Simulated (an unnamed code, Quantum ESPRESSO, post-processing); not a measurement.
Entries from a set of simulations; values are calculated unless marked as measured.

```cif
data_cu13c6
_symmetry_space_group_name_H-M 'P 1'
_symmetry_Int_Tables_number 1
_cell_length_a 2.5739
_cell_length_b 2.5739
_cell_length_c 38.2787
_cell_angle_alpha 90.000
_cell_angle_beta 90.000
_cell_angle_gamma 60.000
_cell_volume 219.61
loop_
_atom_site_label
_atom_site_type_symbol
_atom_site_fract_x
_atom_site_fract_y
_atom_site_fract_z
_atom_site_occupancy
Cu1 Cu 0.00000 0.00000 0.00000 1
Cu2 Cu 0.33333 0.33333 0.05490 1
Cu3 Cu 0.66667 0.66667 0.10980 1
Cu4 Cu 0.00000 0.00000 0.16470 1
Cu5 Cu 0.33333 0.33333 0.21961 1
Cu6 Cu 0.66667 0.66667 0.27451 1
C7 C 0.66667 0.66667 0.35810 1
C8 C 0.00000 0.00000 0.35810 1
C9 C 0.33333 0.33333 0.44510 1
C10 C 0.66667 0.66667 0.44510 1
C11 C 0.66667 0.66667 0.53209 1
C12 C 0.00000 0.00000 0.53209 1
Cu13 Cu 0.66667 0.66667 0.61569 1
Cu14 Cu 0.00000 0.00000 0.67059 1
Cu15 Cu 0.33333 0.33333 0.72549 1
Cu16 Cu 0.66667 0.66667 0.78039 1
Cu17 Cu 0.00000 0.00000 0.83530 1
Cu18 Cu 0.33333 0.33333 0.89020 1
Cu19 Cu 0.66667 0.66667 0.94510 1
_calc_subject 'Ballistic transmission: 3 layers of graphene between Cu(111) leads, 3.2 Å off each face'
_calc_method 'plane-wave DFT, PBE, GBRV ultrasoft pseudopotentials (and 3 further levels or steps)'
_calc_program 'Quantum ESPRESSO 7.5, the unnamed code and post-processing'
_calc_settings_of_one_run 'cutoff 40 Ry, smearing, Marzari-Vanderbilt smearing, smearing width 0.01 Ry, SCF threshold 1.00e-7 Ry, gbrv-pbe-1.5 potentials, 11×11×1 k-mesh, mpi ranks 4, pools 4, omp threads 1, 3 layers'
_calc_notes 'The program’s warnings: large negative density. Points with over 2.5 times the mean carry 54 % of T, so the mean leans on few points, and the mesh was not tested. The geometry is as built, not relaxed, and the leads are short.'
_calc_conductance_from_t_at_the_fermi_level_a_cell '5.4e-5 G₀'
_calc_conductance_per_area '0.0729 S/μm²'
_calc_lead_channels_per_spin '0.87'
_calc_the_same_conductance_by_dft '5.5e-5 G₀'
```

Wall times in the study that this comes from, which may hold more runs than are used here (PBE, Cu13C6, 19 atoms), on shared hosts:

| program | run | k-mesh | cutoff | hardware | wall time |
| --- | --- | --- | --- | --- | --- |
| unnamed code | SCF and transmission | 11×11×1 | 420 eV | 4 threads of Arm Neoverse V2 | 25 s |

Each time is that of one step. Some steps read the files of earlier runs, which need not all be listed here.

[Logs are printed without paths, hosts, clocks, repeated set-up lines and the standing remarks that a program may print on its own settings, such as how far it seeks lower states.]

[Hosts, paths, dates, database ids (printed as entryN), source tags and the programs' standing remarks are cut or masked in the printed files.]

[Maps of the electrostatic potential energy from the unnamed code leave out the sawtooth potential of an applied field or a dipole correction, so their vacuum need not be flat; planar profiles and work functions include it.]
